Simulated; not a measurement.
Computed results, one entry a study.

## The 1T-ZrSSe bilayer (AA) between two gates

The cell holds 6 atoms: 2 Se, 2 Zr and 2 S. Its edges and angles: a = 3.694 Å, b = 3.694 Å, c = 48.660 Å, α = 90.0°, β = 90.0°, γ = 120.0°. Regions: layer 1: 1T-ZrSSe, 3 atoms (1 Se, 1 Zr and 1 S); layer 2: 1T-ZrSSe, 3 atoms (1 Se, 1 Zr and 1 S). Vacuum lies along c.

| Item | Value |
| --- | --- |
| method | plane-wave DFT, PBE-D3(BJ), built-in PAW (and 1 further level or step) |
| program | unnamed code |
| settings of one run | cutoff 420 eV, 24×24×1 k-mesh, Fermi-Dirac occupations, smearing width 0.02585 eV, 2 layers, stack 1T-ZrSSe bilayer (AA), gates two, opposite, displacement field 0, PAW set soft 2, distance from the layer to a gate 5 Å |
| cost | 8 runs, 5.4 min in all on 4 threads of Intel Xeon 6975P-C (Granite Rapids), shared host (the runs of this entry) |
| notes | Spin-orbit coupling is left out. |
| gap with uncharged gates | 0.529 eV |
| electrostatic distance between the gates | 8.90 Å |
| geometric distance between the gates | 19.0 Å |
| gap at 3.62 V/nm | 0.363 eV |

The gap goes from 0.53 to 0.36 eV at 3.6 V/nm. The layers screen the field: the voltage is that of a vacuum gap 10.1 Å narrower than the real distance.

[Hosts, paths, dates, database ids (printed as entryN), source tags and the programs' standing remarks are cut or masked in the printed files.]

[Maps of the electrostatic potential energy from the program leave out the sawtooth potential of an applied field or a dipole correction, so their vacuum need not be flat; planar profiles and work functions include it.]
